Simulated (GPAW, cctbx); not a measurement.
# Bonding in TlFeCl3 as X-rays see it

Question: by how much does bonding change the X-ray structure factors of TlFeCl3, how firmly does DFT give the change, and what does a routine refinement make of it?

The cell comes from substitution in a known structure type and wasn't matched to any measured phase. All numbers below are calculated.

## 1. Relax the structure

The density hangs on the geometry, so cell and atoms are relaxed first, with the symmetry held. The cutoff is set higher than for the density because stress converges slowly with plane waves.

Settings: GPAW 26.7.0, PBE, 570 eV, 3×3×3 k-points, Fermi–Dirac width 0.05 eV, spin-polarised, BFGS to 0.03 eV/Å.

```text
cell
1.0
     0.000000000    0.000000000    5.889000000
     6.938000000    0.000000000    0.000000000
    -3.469000000    6.008484251    0.000000000
Tl Fe Cl
2 2 6
Direct
0.250000000 0.666666667 0.333333333
0.750000000 0.333333333 0.666666667
0.000000000 0.000000000 0.000000000
0.500000000 0.000000000 0.000000000
0.250000000 0.684499991 0.842249996
0.750000000 0.842249996 0.684499991
0.250000000 0.157750004 0.315500009
0.750000000 0.315500009 0.157750004
0.750000000 0.842249996 0.157750004
0.250000000 0.157750005 0.842249996
```

```console
$ OMP_NUM_THREADS=1 mpirun -n 4 gpaw python run.py > gpaw.log
```

```text
BFGS:    0      -42.126368        0.759147
BFGS:    1      -42.180480        0.631649
BFGS:    2      -42.318306        0.154784
BFGS:    3      -42.320352        0.126942
...
BFGS:   14      -42.357700        0.039289
BFGS:   15      -42.358357        0.032428
BFGS:   16      -42.359018        0.018946
cell  5.7857 7.1207 7.1207  120.00 90.00 90.00
volume 254.061 A^3, largest force 0.015 eV/A, largest stress 0.12 GPa
```

After 16 steps the volume has changed by +3.5 % and the energy by -0.233 eV; the largest stress left is 0.12 GPa. It took 16 min on 4 cores of Arm Neoverse V1 (shared host), peak memory 2 GiB.

Relaxed structure: P6_3/mmc (no. 194), a = 7.1207 Å, b = 7.1207 Å, c = 5.7857 Å, α = 90.00°, β = 90.00°, γ = 120.00°.

```
atom  mult.       x       y    z
 Tl1      2     2/3     1/3  1/4
 Fe1      2       0       0    0
 Cl1      6  0.6755  0.8378  1/4
```

## 2. Density and charge transfer

X-rays see the whole electron density, so the PAW density is rebuilt with its core regions. Subtracting spherical free atoms from the same code cancels the cores and leaves the deformation density Δρ, the part due to bonding.

Settings: PBE, 450 eV, 3×3×3 k-points, Fermi–Dirac width 0.05 eV, spin-polarised; primitive cell of 10 atoms.

```console
$ OMP_NUM_THREADS=1 mpirun -n 4 gpaw python run.py > gpaw.log
```

```text
|iter:   1|       0s |  -42.543968 | -0.21 |       |  +6.0059|
|iter:   2|       3s |  -42.462864 | -1.31 | -1.10 |  +6.1056|
|iter:   3|       6s |  -42.379607 | -1.13 | -1.14 |  +7.3336|
...
|iter:  14|      40s |  -42.065158c| -6.77 | -3.40 |  +8.0005|
|iter:  15|      43s |  -42.065160c| -7.36 | -3.97 |  +8.0000|
|iter:  16|      45s |  -42.065156c| -7.63c| -4.33c|  +7.9999|
```

```text
grid (60, 70, 70)  electrons 316.000  moved by bonding 1.725 e
deformation density beyond 0.5 A of the nuclei: max 0.309, min -0.100 e/A^3
atom        x       y       z   Voronoi charge  moment
Tl1    0.2500  0.6667  0.3333      0.349       0.01
Tl2    0.7500  0.3333  0.6667      0.349       0.01
Fe3    0.0000  0.0000  0.0000      0.167       3.41
Fe4    0.5000  0.0000  0.0000      0.167       3.41
Cl5    0.2500  0.6755  0.8378     -0.172       0.07
Cl6    0.7500  0.8378  0.6755     -0.172       0.07
Cl7    0.2500  0.1622  0.3245     -0.172       0.07
Cl8    0.7500  0.3245  0.1622     -0.172       0.07
Cl9    0.7500  0.8378  0.1622     -0.172       0.07
Cl10   0.2500  0.1622  0.8378     -0.172       0.07
mean inner potential of superposed free atoms 12.840 V
total magnetic moment 8.000 muB
```

Deformation density in a plane through the shortest contact of the Fe atom at the origin, in 0.01 e/Å³ (clipped at ±99); x from -1.6 to 4.1 Å, y from 2.4 down to -2.4 Å:

```text
  0   2   3   .   .   .   3   2   0   0  -1  -1  -1   0   1   3
 -1   1   3  -2  -3   1   3   1   0   0   0   0   0   0   0   1
 -2   0   2   4   7   6   3   1   0   0   0   0   0   0   0   0
  0  -1  -1   1   2   2   0  -1   0   1   1   1   1   0   0   0
  2   0  -3  -4  -6  -4  -3  -2   1   2   3   4   3   1   0   0
  5   1  -4   3   .  13  -2  -1   4   5   0   .   2   1   0   0
  7   3  -5 -15   .   .  -7  -1   6   3   .   .  -1   1   1   0
  6   2  -3   7   .   6  -3  -1   4   2  -4   .   1   2   1   0
  2   0  -3  -3  -5  -5  -3  -2   1   2   3   3   3   1   0  -1
  0  -1  -1   1   2   2   0  -1  -1   0   1   2   1   0   0  -1
  0   0   2   5   7   6   3   1  -1  -2  -1   0   0   0   0  -1
  0   1   2   3  -1  -4   2   2   0  -2  -1  -1   0   0   0   0
  0   1   3   2   .   .   1   3   0  -1  -1   0   1   1   1   1
```

Atoms in or within 0.15 Å of the plane: Fe (0.0, 0.0), Cl (2.5, 0.0) Å. Dots mark points within about 0.45 Å of a nucleus; large values next to them are atomic features.

Cl gains most (-0.17 e) and Tl loses most (+0.35 e), as electronegativity suggests. Such charges fall far short of formal ones, since overlapping free atoms already put density on their neighbours. Along the shortest contact from the Fe atom at the map's origin, Fe–Cl at 2.47 Å, Δρ is +0.03 e/Å³ at the midpoint and highest, +0.07, 1.54 Å from Fe (points within 0.5 Å of a nucleus left out): little sits at the middle, as in a polar contact, whose build-up shifts to the more electronegative atom. At the midpoints of other shortest contacts it is 0.00 (Fe–Fe, 2.89 Å) e/Å³. Point values carry grid noise of about 0.01 e/Å³. The cell's moment is 8.00 μB; the largest inside an atomic sphere is 3.41 μB. The run needed 16 iterations, 57 s.

## 3. Structure factors

The Fourier components of Δρ, added to those of the free atoms, give the static X-ray structure factors; the Mott–Bethe relation turns them into the Fourier components V of the potential that fast electrons feel.

```text
static structure factors of the conventional cell: F in electrons, V (Mott-Bethe) in volts
   h  k  l      d  |F| table  |F| free   |F| DFT   change   |V| free  |V| DFT  change %
   1  0  0  6.1667    10.518    10.414    10.112   -0.302     1.168    0.961    -17.7
   1  0  1  4.2194   106.832   106.783   106.408   -0.374     1.907    2.027      6.3
   1  1  0  3.5603   164.066   164.011   163.681   -0.330     3.711    3.786      2.0
   2  0  0  3.0834    68.607    68.678    68.871    0.192     1.914    1.881     -1.7
   0  0  2  2.8929   177.156   177.276   178.005    0.728     5.243    5.133     -2.1
   2  0  1  2.7211   186.237   186.266   186.780    0.514     5.623    5.554     -1.2
   1  0  2  2.6190    95.665    95.476    95.446   -0.029     2.133    2.137      0.2
   2  1  0  2.3308    21.470    21.620    21.562   -0.058     0.296    0.291     -1.9
   1  1  2  2.2452    72.911    73.011    72.969   -0.042     0.293    0.297      1.3
   2  1  1  2.1620    93.204    93.108    93.118    0.011     1.188    1.187     -0.1
   2  0  2  2.1097   136.195   136.012   136.134    0.122     3.840    3.830     -0.3
   3  0  0  2.0556   146.102   145.780   146.182    0.402     2.591    2.560     -1.2
   3  0  1  1.9370     6.950     6.965     7.150    0.186     0.294    0.282     -4.3
   1  0  3  1.8407    92.870    92.776    92.902    0.126     1.219    1.211     -0.6
```

The largest X-ray change is +0.73 e on 002, 0.4 % of |F|. For electrons V goes as (Z − F)/g², so a change of F counts against Z − F, which is small at low angle and wherever the atoms' terms cancel: |V| of 100 moves by -17.7 % (1.17 to 0.96 V) against -2.9 % in |F|. The last three rows still change by up to 0.40 e; the table stops while the angles are still low. The tabulated Hartree–Fock atoms differ from the free DFT atoms by up to 0.32 e, so the choice of reference atom matters too.

## 4. How cheap can the run be?

Cutoff and k-mesh: one is changed at a time, to find what the result needs.

| run | ΔF 002 (e) | ΔF 201 (e) | ΔF 300 (e) | q(Cl) (e) | moved (e) | time |
| --- | --- | --- | --- | --- | --- | --- |
| 450 eV 3×3×3 | +0.728 | +0.514 | +0.402 | -0.172 | 1.725 | 57 s |
| 250 eV 3×3×3 | +0.716 | +0.499 | +0.393 | -0.172 | 1.745 | 38 s |
| 350 eV 3×3×3 | +0.726 | +0.508 | +0.394 | -0.171 | 1.697 | 36 s |
| 750 eV 3×3×3 | +0.731 | +0.516 | +0.403 | -0.172 | 1.746 | 2.5 min |
| 450 eV 2×1×1 | +0.852 | +0.514 | +0.437 | -0.173 | 1.877 | 22 s |
| 450 eV 2×2×2 | +0.787 | +0.528 | +0.467 | -0.174 | 1.872 | 30 s |

Within 0.01 e of the base on all three: 350 eV 3×3×3 and 750 eV 3×3×3; the cheapest takes 0.63 of the base's time. The largest error, 0.124 e, comes with 450 eV 2×1×1. Times are from shared hosts.

## 5. Refining ordinary atoms against data with bonding

Routine crystallography fits spherical atoms. To see the bias, intensities are simulated from tabulated atoms plus the DFT change ΔF, so that bonding alone can misfit (16052 reflections of the full sphere, merged to the counts below, to 0.4 Å, 0.5 % proportional noise plus counting noise, assumed isotropic U as listed, Δρ smeared by the mean U) and refined with cctbx over different ranges.

```
                    range  data      R1  GooF  U Tl1 (true 0.0059)  U Fe1 (true 0.0091)  U Cl1 (true 0.0105)  largest shift (Å)  Δρ max, min (e/Å³)
                 all data   825  0.0029  1.02               0.0059               0.0091               0.0105             0.0001         0.53, -0.44
 low resolution, d > 0.84   108  0.0019  1.15               0.0059               0.0090               0.0106             0.0001         0.13, -0.07
     high order, d < 0.75   679  0.0033  0.99               0.0059               0.0091               0.0105             0.0002         0.38, -0.36
occupancies free, d > 0.7   176  0.0020  1.10               0.0059               0.0093               0.0105             0.0001         0.22, -0.10
```

With all data GooF is 1.02, so at this noise the bonding hardly shows; the top residual peak lies 0.37 Å from Fe and 2.27 Å from Cl. No U is off by more than 3 s.u. at low resolution. With Tl1 held at 1 and the scale free, the other occupancies refine to Fe1 1.005(0.001) and Cl1 0.997(0.001), on sites that are all full: they absorb part of the misfit, and only ratios to the fixed site mean anything.

## 6. Answer

Bonding moves 1.73 e in the primitive cell of TlFeCl3 and changes the structure factors of the conventional cell in the table above by at most 0.73 e (002, 0.4 %), and among reflections above 2 % of the strongest by up to 2.9 % (100). The shortest bond, Fe–Cl, has Δρ = +0.03 e/Å³ at its midpoint, low for a shared bond; with the charge transfer this is a polar contact. Within 0.01 e of the base on all three: 350 eV 3×3×3 and 750 eV 3×3×3; the cheapest takes 0.63 of the base's time. The largest error, 0.124 e, comes with 450 eV 2×1×1. With all data GooF is 1.02, so at this noise the bonding hardly shows. Limits: static density, frozen cores, no spin–orbit coupling; a ferromagnetic start is the only order tried, and the real ground state may be antiferromagnetic or insulating; no Hubbard U on Fe.

[Outputs are excerpts: Python notices, other lines and further rows are left out; steps that failed or that the build refused (PBEsol, TPSS) are not shown.]

[Logs are printed without paths, hosts, clocks, repeated set-up lines and the standing remarks that a program may print on its own settings, such as how far it seeks lower states.]
